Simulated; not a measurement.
# Sc on Ag(100): change of the work function, part 2 of 6

How does Sc on the top site change the work function of Ag(100) as the layer fills?

Plane-wave DFT, LDA, built-in PAW.

So far, work function, upper face (eV): step 2 (the clean slab) 4.57.

### 3. Adsorbate added, coverage 0.25 ML

System of this step: Sc/Ag(100). The cell holds 17 atoms: 16 Ag and 1 Sc. Its edges and angles: a = 5.784 Å, b = 5.784 Å, c = 27.178 Å, α = 90.0°, β = 90.0°, γ = 90.0°. Vacuum lies along c.

The clean slab as it ended is repeated in the plane and the adsorbate is set on one face; the cell's size fixes the coverage, and the k-mesh shrinks with it to keep the sampling density about even. Adsorbate and upper layers relax, since the dipole depends on the height.

File input.yaml:

```yaml
crystal:
  lattice:
    - [5.7841334702, 0.0, 0.0]
    - [0.0, 5.7841334702, 0.0]
    - [0.0, 0.0, 27.1783312559]
  atoms:
    - { symbol: Ag, position: [0.25, 0.25, 0.3311461589] }
    - { symbol: Ag, position: [0.0, 0.0, 0.406389925] }
    - { symbol: Ag, position: [0.25, 0.25, 0.4776851734] }
    - { symbol: Ag, position: [0.0, 0.0, 0.5471576277] }
    - { symbol: Ag, position: [0.25, 0.75, 0.3311461589] }
    - { symbol: Ag, position: [0.0, 0.5, 0.406389925] }
    - { symbol: Ag, position: [0.25, 0.75, 0.4776851734] }
    - { symbol: Ag, position: [0.0, 0.5, 0.5471576277] }
    - { symbol: Ag, position: [0.75, 0.25, 0.3311461589] }
    - { symbol: Ag, position: [0.5, 0.0, 0.406389925] }
    - { symbol: Ag, position: [0.75, 0.25, 0.4776851734] }
    - { symbol: Ag, position: [0.5, 0.0, 0.5471576277] }
    - { symbol: Ag, position: [0.75, 0.75, 0.3311461589] }
    - { symbol: Ag, position: [0.5, 0.5, 0.406389925] }
    - { symbol: Ag, position: [0.75, 0.75, 0.4776851734] }
    - { symbol: Ag, position: [0.5, 0.5, 0.5471576277] }
    - { symbol: Sc, position: [0.0, 0.0, 0.6688538411] }
kpoints:
  mp_grid: { grid: [5, 5, 1] }
hamiltonian:
  xc: lda
scf:
  occupations: { method: fermi_dirac, width: 0.1 }
  convergence: { dr2_threshold: 1.0e-08 }
efield:
  axis: 3
  dipole_correction: true
  ramp_position: 0.97
  ramp_width: 0.06
relax:
  f_tol: 0.02
  max_steps: 60
  constraints: [{ sites: [0, 1, 4, 5, 8, 9, 12, 13] }]
output:
  bader: true
  dos: { projected: true, e_range: [-8, 4] }
  write_potential: true
  write_density: true
  volumetric_format: npy
  elf: true
```

Launch:

```console
$ dft run input.yaml --threads 4 --pin off --max-ram 12288MiB --backend cpu --events-out ev --progress --plain --runs-dir out
```

Numbers of over 12 decimals in the logs are rounded to 6 here.

Output:

```text
[...]
Crystal: 17 atoms, lattice volume = 909.284 Å³
Basis set: ecut = 420 eV, 17823 PW (Γ)
Bands: 189, of which v1, the nominal top of the filled ones, is band 158 counted from 1 (157 counted from 0)
Symmetry: 8 space group operations
[...]
k-points: 6 of 25
[...]
SCF iter   1: F=—  HF=-121410.988951 eV  |F-HF|=—  |Δ(HF+E_count)|=         —  Δρ=1.91e-2  dr2=2.82e1  ethr=1.77e-3  p=0.399 e·Å  D=7.93e-2 V/Å  ΔV_dip=-2.16 eV  dr2_dipole=1.20e1  V_vac-E_F(+/−)=2.88/5.04 eV  ⟨swp⟩=6.7  Hψ=4368  notcnv=0  defer=44
[...]
SCF iter  13: F=-121410.475388 eV  HF=-121410.475388 eV  |F-HF|=9.75e-10  |Δ(HF+E_count)|=  6.98e-10  Δρ=3.39e-7  dr2=1.05e-9  ethr=3.17e-12  p=0.228 e·Å  D=4.53e-2 V/Å  ΔV_dip=-1.23 eV  dr2_dipole=7.90e-13  V_vac-E_F(+/−)=3.42/4.65 eV  ⟨swp⟩=17.7  Hψ=8133  notcnv=0
SCF 1 converged in 13 iterations: F = -121410.475388 eV  dr2 = 1.05e-9
[...]
relax step   1: F+E_penalty+E_count = -121410.47538819 eV  Δ(F+E_penalty+E_count) = +0.000e0 eV  max|allowed force component| = 1.314e0 eV/Å  Δτ_max = 0.0000 Å  (13 SCF iters, accepted)
[...]
SCF iter  10: F=-121410.741997 eV  HF=-121410.741997 eV  |F-HF|=3.16e-9  |Δ(HF+E_count)|=   7.51e-9  Δρ=7.19e-7  dr2=6.68e-9  ethr=3.17e-12  p=0.241 e·Å  D=4.79e-2 V/Å  ΔV_dip=-1.30 eV  dr2_dipole=3.61e-10  V_vac-E_F(+/−)=3.35/4.65 eV  ⟨swp⟩=15.0  Hψ=7702  notcnv=0
SCF 2 converged in 10 iterations: F = -121410.741997 eV  dr2 = 6.68e-9
[...]
relax step   2: F+E_penalty+E_count = -121410.74199721 eV  Δ(F+E_penalty+E_count) = -2.666e-1 eV  max|allowed force component| = 1.489e0 eV/Å  Δτ_max = 0.1947 Å  (10 SCF iters, accepted)
SCF iter   1: F=—  HF=-121411.042294 eV  |F-HF|=—  |Δ(HF+E_count)|=         —  Δρ=2.13e-3  dr2=3.20e-1  ethr=7.46e-4  p=0.241 e·Å  D=4.79e-2 V/Å  ΔV_dip=-1.30 eV  dr2_dipole=1.36e-1  V_vac-E_F(+/−)=3.33/4.63 eV  ⟨swp⟩=4.0  Hψ=2404  notcnv=0  defer=69
[...]
SCF iter  11: F=-121411.028343 eV  HF=-121411.028343 eV  |F-HF|=1.16e-9  |Δ(HF+E_count)|=   1.04e-8  Δρ=6.02e-7  dr2=4.11e-9  ethr=3.17e-12  p=0.255 e·Å  D=5.07e-2 V/Å  ΔV_dip=-1.38 eV  dr2_dipole=2.39e-12  V_vac-E_F(+/−)=3.28/4.66 eV  ⟨swp⟩=14.0  Hψ=7246  notcnv=0
SCF 3 converged in 11 iterations: F = -121411.028343 eV  dr2 = 4.11e-9
relax step   3: F+E_penalty+E_count = -121411.02834269 eV  Δ(F+E_penalty+E_count) = -2.863e-1 eV  max|allowed force component| = 1.599e0 eV/Å  Δτ_max = 0.1946 Å  (11 SCF iters, accepted)
[...]
relax step   4: F+E_penalty+E_count = -121411.38875390 eV  Δ(F+E_penalty+E_count) = -3.604e-1 eV  max|allowed force component| = 1.456e0 eV/Å  Δτ_max = 0.1976 Å  (11 SCF iters, accepted)
[...]
relax step   5: F+E_penalty+E_count = -121411.63692387 eV  Δ(F+E_penalty+E_count) = -2.482e-1 eV  max|allowed force component| = 7.830e-1 eV/Å  Δτ_max = 0.1959 Å  (11 SCF iters, accepted)
[...]
relax step   6: F+E_penalty+E_count = -121411.77945327 eV  Δ(F+E_penalty+E_count) = -1.425e-1 eV  max|allowed force component| = 6.185e-1 eV/Å  Δτ_max = 0.1980 Å  (11 SCF iters, accepted)
[...]
relax step   7: F+E_penalty+E_count = -121411.89729208 eV  Δ(F+E_penalty+E_count) = -1.178e-1 eV  max|allowed force component| = 1.668e-1 eV/Å  Δτ_max = 0.1930 Å  (11 SCF iters, accepted)
[...]
relax step   8: F+E_penalty+E_count = -121411.91635187 eV  Δ(F+E_penalty+E_count) = -1.906e-2 eV  max|allowed force component| = 1.502e-1 eV/Å  Δτ_max = 0.1374 Å  (11 SCF iters, accepted)
SCF iter   1: F=—  HF=-121411.918061 eV  |F-HF|=—  |Δ(HF+E_count)|=         —  Δρ=3.49e-4  dr2=1.22e-3  ethr=9.61e-6  p=0.319 e·Å  D=6.35e-2 V/Å  ΔV_dip=-1.73 eV  dr2_dipole=1.05e-4  V_vac-E_F(+/−)=2.95/4.68 eV  ⟨swp⟩=2.5  Hψ=2025  notcnv=0  defer=80
[...]
SCF iter   9: F=-121411.917795 eV  HF=-121411.917795 eV  |F-HF|=5.24e-10  |Δ(HF+E_count)|=   2.91e-9  Δρ=2.73e-7  dr2=6.68e-10  ethr=3.17e-12  p=0.319 e·Å  D=6.34e-2 V/Å  ΔV_dip=-1.72 eV  dr2_dipole=3.22e-11  V_vac-E_F(+/−)=2.96/4.68 eV  ⟨swp⟩=11.5  Hψ=7093  notcnv=0
SCF 9 converged in 9 iterations: F = -121411.917795 eV  dr2 = 6.68e-10
relax step   9: F+E_penalty+E_count = -121411.91779460 eV  Δ(F+E_penalty+E_count) = -1.443e-3 eV  max|allowed force component| = 1.492e-2 eV/Å  Δτ_max = 0.0133 Å  (9 SCF iters, accepted)
NSCF: frozen V_eff on 6 k-points
[...]
SCF converged after 9 iterations
Free energy (F): -121411.917795 eV
[...]
Internal energy: -121411.604524 eV  (E = F + TS)
E sigma→0 (E₀):  -121411.761159 eV
Entropy (-TS):   -0.313271 eV (-18.428 meV/atom)
Fermi energy:    2.868704 eV
Dipole field:    D = 0.063392 V/Å  (p = 0.318548 e·Å, saw-weighted, corrected)
Work function:   Φ+ = 2.9574 eV   Φ− = 4.6803 eV
[...]
--- Forces (eV/Å), atoms counted from 1 ---
  atom   1  Ag    -0.01505405    -0.01505405     0.48629856
  atom   2  Ag     0.00000000     0.00000000    -0.17027904
  atom   3  Ag     0.00209052     0.00209052    -0.01223783
  atom   4  Ag     0.00000000     0.00000000     0.00612012
  atom   5  Ag    -0.01505405     0.01505405     0.48629856
  atom   6  Ag    -0.00000000     0.00000000    -0.45785828
  atom   7  Ag     0.00209052    -0.00209052    -0.01223783
  atom   8  Ag     0.00000000     0.00000000     0.01491944
  atom   9  Ag     0.01505405    -0.01505405     0.48629856
  atom  10  Ag     0.00000000     0.00000000    -0.45785828
  atom  11  Ag    -0.00209052     0.00209052    -0.01223783
  atom  12  Ag     0.00000000     0.00000000     0.01491944
  atom  13  Ag     0.01505405     0.01505405     0.48629856
  atom  14  Ag     0.00000000     0.00000000    -0.85043472
  atom  15  Ag    -0.00209052    -0.00209052    -0.01223783
  atom  16  Ag     0.00000000     0.00000000    -0.00347945
  atom  17  Sc     0.00000000     0.00000000     0.00752398
  max |Σ_I F_I| component: 1.84e-4 eV/Å
--- Band table (eV; the first three rows and the last of 6) ---
  k-point 0: bands = [... 154 lower, 2.2412, 2.3807, 2.4597, 2.4597, 2.8504, 2.9785, 3.0256, 3.1796, ... 27 higher]
  k-point 1: bands = [... 154 lower, 2.4032, 2.4137, 2.7294, 2.8252, 2.9757, 3.2832, 3.4034, 3.4609, ... 27 higher]
  k-point 2: bands = [... 154 lower, 2.6639, 2.7681, 2.9585, 3.0654, 3.2956, 3.4276, 3.4449, 3.5401, ... 27 higher]
  k-point 5: bands = [... 154 lower, 1.0760, 1.8789, 2.0019, 2.6838, 2.8570, 3.3118, 3.3785, 3.4105, ... 27 higher]
--- Relaxed structure (9 steps of the walk, 9 accepted, 0 SCFs on fresh bases) ---
  F+E_penalty+E_count = -121411.91779460 eV   max|allowed force component| = 1.492e-2 eV/Å
  atoms:
    - { symbol: Ag, position: [0.25, 0.25, 0.3311461589] }
    - { symbol: Ag, position: [0.0, 0.0, 0.406389925] }
    - { symbol: Ag, position: [0.260473, 0.260473, 0.477574] }
    - { symbol: Ag, position: [0, 0.0, 0.533755] }
    - { symbol: Ag, position: [0.25, 0.75, 0.3311461589] }
    - { symbol: Ag, position: [0.0, 0.5, 0.406389925] }
    - { symbol: Ag, position: [0.260473, 0.739527, 0.477574] }
    - { symbol: Ag, position: [0, 0.5, 0.555419] }
    - { symbol: Ag, position: [0.75, 0.25, 0.3311461589] }
    - { symbol: Ag, position: [0.5, 0.0, 0.406389925] }
    - { symbol: Ag, position: [0.739527, 0.260473, 0.477574] }
    - { symbol: Ag, position: [0.5, 0.0, 0.555419] }
    - { symbol: Ag, position: [0.75, 0.75, 0.3311461589] }
    - { symbol: Ag, position: [0.5, 0.5, 0.406389925] }
    - { symbol: Ag, position: [0.739527, 0.739527, 0.477574] }
    - { symbol: Ag, position: [0.5, 0.5, 0.553532] }
    - { symbol: Sc, position: [0, 0.0, 0.621099] }
--- Bader charges: 17 sites ---
  site symbol  charge [e]  shift [e]
     0     Ag     -0.0239     0.0000
     1     Ag      0.0288     0.0000
     2     Ag      0.0034     0.0000
     3     Ag     -0.3416     0.0004
     4     Ag     -0.0239     0.0000
     5     Ag      0.0236     0.0000
     6     Ag      0.0034     0.0000
     7     Ag     -0.2858     0.0000
     8     Ag     -0.0239     0.0000
     9     Ag      0.0236     0.0000
    10     Ag      0.0034     0.0000
    11     Ag     -0.2858     0.0000
    12     Ag     -0.0239     0.0000
    13     Ag      0.0172     0.0000
    14     Ag      0.0034     0.0000
    15     Ag     -0.0585     0.0000
    16     Sc      0.9603     0.0005
  estimated error of the sums over rays = 6.1e-4 e
```

Run time: 4.7 min. Hardware: 4 threads of Arm Neoverse V2, shared host; peak memory 3.7 GiB.

Relaxation path:

| step | energy less that of the first step (eV) | largest force component (eV/Å) |
| --- | --- | --- |
| 1 | 0.0000 | 1.3135 |
| 2 | -0.2666 | 1.4893 |
| 3 | -0.5530 | 1.5990 |
| 4 | -0.9134 | 1.4557 |
| 5 | -1.1615 | 0.7830 |
| 6 | -1.3041 | 0.6185 |
| 7 | -1.4219 | 0.1668 |
| 8 | -1.4410 | 0.1502 |
| 9 | -1.4424 | 0.0149 |

The run keeps the 8 symmetry operations that it works with, so distortions that break them were not tested.

The atoms that moved most (Å):

```csv
atom,dx,dy,dz,length
Sc17,0.000,0.000,-1.298,1.298
Ag4,0.000,0.000,-0.364,0.364
Ag12,0.000,0.000,0.225,0.225
Ag8,0.000,0.000,0.225,0.225
Ag16,0.000,0.000,0.173,0.173
Ag3,0.061,0.061,-0.003,0.086
Ag7,0.061,-0.061,-0.003,0.086
Ag11,-0.061,0.061,-0.003,0.086
```

The relaxed structure:

```cif
data_structure
_symmetry_space_group_name_H-M 'P 1'
_symmetry_Int_Tables_number 1
_cell_length_a 5.7841
_cell_length_b 5.7841
_cell_length_c 27.1783
_cell_angle_alpha 90.000
_cell_angle_beta 90.000
_cell_angle_gamma 90.000
_cell_volume 909.28
loop_
_atom_site_label
_atom_site_type_symbol
_atom_site_fract_x
_atom_site_fract_y
_atom_site_fract_z
_atom_site_occupancy
Ag1 Ag 0.25000 0.25000 0.33115 1
Ag2 Ag 0.00000 0.00000 0.40639 1
Ag3 Ag 0.26047 0.26047 0.47757 1
Ag4 Ag 0.00000 0.00000 0.53376 1
Ag5 Ag 0.25000 0.75000 0.33115 1
Ag6 Ag 0.00000 0.50000 0.40639 1
Ag7 Ag 0.26047 0.73953 0.47757 1
Ag8 Ag 0.00000 0.50000 0.55542 1
Ag9 Ag 0.75000 0.25000 0.33115 1
Ag10 Ag 0.50000 0.00000 0.40639 1
Ag11 Ag 0.73953 0.26047 0.47757 1
Ag12 Ag 0.50000 0.00000 0.55542 1
Ag13 Ag 0.75000 0.75000 0.33115 1
Ag14 Ag 0.50000 0.50000 0.40639 1
Ag15 Ag 0.73953 0.73953 0.47757 1
Ag16 Ag 0.50000 0.50000 0.55353 1
Sc17 Sc 0.00000 0.00000 0.62110 1
```

This step gave:

```
energy at zero smearing        : -121411.7612 eV
work function, upper face      : 2.957 eV
work function, lower face      : 4.680 eV
dipole along the normal        : 0.3185 e·Å
step between the vacuum levels : -1.723 eV
```

Running mean over 2.045 Å of the planar mean; the ramp of the sawtooth is left out. The electron's electrostatic potential energy less the Fermi level by z:

| z (Å) | electron's electrostatic potential energy less the Fermi level (eV) |
| --- | --- |
| 3.5 | 4.68 |
| 4.0 | 4.68 |
| 4.5 | 4.68 |
| 5.0 | 4.68 |
| 5.5 | 4.67 |
| 6.0 | 4.64 |
| 6.5 | 4.52 |
| 7.0 | 4.08 |
| 7.5 | 2.40 |
| 8.0 | -0.867 |
| 8.5 | -3.98 |
| 9.0 | -5.36 |
| 9.5 | -5.63 |
| 10.0 | -5.70 |
| 10.5 | -5.77 |
| 11.0 | -5.92 |
| 11.5 | -6.32 |
| 12.0 | -6.57 |
| 12.5 | -6.43 |
| 13.0 | -6.32 |
| 13.5 | -6.47 |
| 14.0 | -6.32 |
| 14.5 | -5.88 |
| 15.0 | -5.41 |
| 15.5 | -4.46 |
| 16.0 | -2.76 |
| 16.5 | -0.974 |
| 17.0 | 0.0235 |
| 17.5 | 0.547 |
| 18.0 | 1.46 |
| 18.5 | 2.29 |
| 19.0 | 2.69 |
| 19.5 | 2.85 |
| 20.0 | 2.91 |
| 20.5 | 2.94 |
| 21.0 | 2.95 |
| 21.5 | 2.95 |
| 22.0 | 2.96 |
| 22.5 | 2.96 |
| 23.0 | 2.96 |
| 23.5 | 2.96 |
| 24.0 | 2.96 |

The density of states has structure finer than the step of the table below, so its rows give means over 0.5 eV, whole bins alone (the curve runs from -8 to 1.98 eV). Peaks (eV: height): -5.02: 73.6, -4.63: 95.7, -4.15: 112, -3.76: 74.8, -3.55: 80.8, -3.25: 76.6, -2.95: 82.7.

The density of states by energy, zero at the Fermi level; means over each step:

```csv
energy (eV),density of states (states/eV a cell)
-7.5,0.922
-7.0,2.15
-6.5,16.1
-6.0,32.3
-5.5,33.1
-5.0,37.0
-4.5,48.7
-4.0,53.1
-3.5,53.4
-3.0,48.9
-2.5,6.69
-2.0,4.04
-1.5,3.61
-1.0,5.28
-0.5,5.74
0.0,9.09
0.5,16.2
1.0,11.1
1.5,4.84
```

Projected DOS per atom over height of the atomic layer and energy from the Fermi level. Layers: Ag4 Ag4 Ag4 Ag Ag3 Sc from below.

Ten even steps from '0' (0.0 states/eV) to '9' (8.8 states/eV), each cell a mean:
```
000000
000001
000007
000009
000003
000001
000000
000000
000000
000000
221010
533140
522150
422150
333230
222120
232310
033510
012600
000000
000000
000000
```
Columns: height of the atomic layer (Å) from 9 to 16.9 (not evenly spaced); rows upwards: energy from the Fermi level (eV) from -7.96 to 1.95.

Electrostatic potential energy in the ca plane at fractional y = 0.000, with atoms of Ag and Sc within 0.2 Å of it. With pseudopotentials it is smooth inside the atoms' cores, unlike the true potential.

Ten even steps from '0' (-39 eV) to '9' (7 eV), each cell a mean:
```
99999972002699984000375100168999999999999999
99999985335899996424687522578999999999999999
99999998778999999878998877789999999999999999
99999999999999999999999998999999999999999999
99999998778999999987789999999999999999999999
99999985335899999853358999999999999999999999
99999972002699999730026999999999999999999999
99999962001599999620015999999999999999999999
99999973113799999741137999999999999999999999
99999997557899999975578999999999999999999999
99999999889999999999999999999999999999999999
99999999889999999989999888889999999999999999
99999997557899998656888655688999999999999999
99999973113699985212576300368999999999999999
99999962001599973000365000158999999999999999
```
Columns run along c (16.0 Å, from fractional 0.29 to 0.88 of the cell; values clipped at the 3rd and 97th percentile), rows up along a (5.8 Å). Atoms in or near the plane, at fractional coordinates: Ag at (0.41, 0.00), Ag at (0.53, 0.00), Ag at (0.41, 0.50), Ag at (0.56, 0.50), Sc at (0.62, 0.00).

Valence density in the ca plane at fractional y = 0.000, with atoms of Ag and Sc within 0.2 Å of it. It is the smooth field of the valence electrons, not physical close to the nuclei.

Ten steps, logarithmic in the rise over the least value, from '0' (0 e/Å³) to '9' (19 e/Å³), each cell a mean:
```
00000136997411125898533677520000000000000000
00011124665211113565322355310000000000000000
00111112222111111232111111100000000000000000
00111111111111111111111000000000000000000000
00111112232111111122221000000000000000000000
00011124665211111246652100000000000000000000
00000137997411001369974100000000000000000000
00000137998411001379984100000000000000000000
00001125886311011258863100000000000000000000
00111113443211111134431100000000000000000000
00111111111111111111111000000000000000000000
00111111121111111121111111000000000000000000
00111113443211112444211233200000000000000000
00001125886311124787422566420000000000000000
00000137998411126899633677630000000000000000
```
Columns run along c (16.0 Å, from fractional 0.29 to 0.88 of the cell), rows up along a (5.8 Å). Atoms in or near the plane, at fractional coordinates: Ag at (0.41, 0.00), Ag at (0.53, 0.00), Ag at (0.41, 0.50), Ag at (0.56, 0.50), Sc at (0.62, 0.00).

ELF in the ca plane at fractional y = 0.000, with atoms of Ag and Sc within 0.2 Å of it. It is the smooth field of the valence electrons, not physical close to the nuclei.

Ten even steps from '0' (0.00) to '9' (0.83), each cell a mean:
```
11122236886322124787533756841134432100000000
11122223554222223455332488620134321000000000
11222222222222222222232122101233210000000000
11222222222222222222233221112222110000000000
11222222222222122222222334433221000000000000
11112224554221111235543234443210000000000000
11112236886321111368864223332110000000000000
11111236997421111369974223332100000000000000
11112225775321111257753223433210000000000000
11122222443222112223432334443211000000000000
11222222222222122222223332223321100000000000
11222222222222222222233211111233210000000000
11122222443222222343332256311233321000000000
11122225775322223676432688831134431000000000
11122236997421125898533733851134432100000000
```
Columns run along c (16.0 Å, from fractional 0.29 to 0.88 of the cell), rows up along a (5.8 Å). Atoms in or near the plane, at fractional coordinates: Ag at (0.41, 0.00), Ag at (0.53, 0.00), Ag at (0.41, 0.50), Ag at (0.56, 0.50), Sc at (0.62, 0.00).

The relaxation took 9 steps and lowered the energy by 1.4 eV; the largest force on the free atoms ends at 0.015 eV/Å.

By hand: a sheet of dipoles makes a step −p/(ε₀A) in the electron's potential. With e/ε₀ = 180.95 V·Å, p = 0.3185 e·Å and A = 33.46 Å², that is −180.95 × (0.3185) / 33.46 = -1.723 eV, and the two vacuum levels of the run differ by -1.723 eV.

The covered face has 2.96 eV, -1.61 eV against the clean one; the bare back face has moved by +0.07 eV, a measure of how thin the slab is.

[end of part 2 of 6]

[Logs are printed without paths, hosts, clocks, repeated set-up lines and the standing remarks that a program may print on its own settings, such as how far it seeks lower states.]

[Hosts, paths, dates, database ids (printed as entryN), source tags and the programs' standing remarks are cut or masked in the printed files.]

[Maps of the electrostatic potential energy from the program leave out the sawtooth potential of an applied field or a dipole correction, so their vacuum need not be flat; planar profiles and work functions include it.]

[The density of states shown here was stored with 400 of the rows of the run's finer table, so its peaks can read low, often by over a quarter, or be missed, and its means over a window can be off by a tenth or more.]
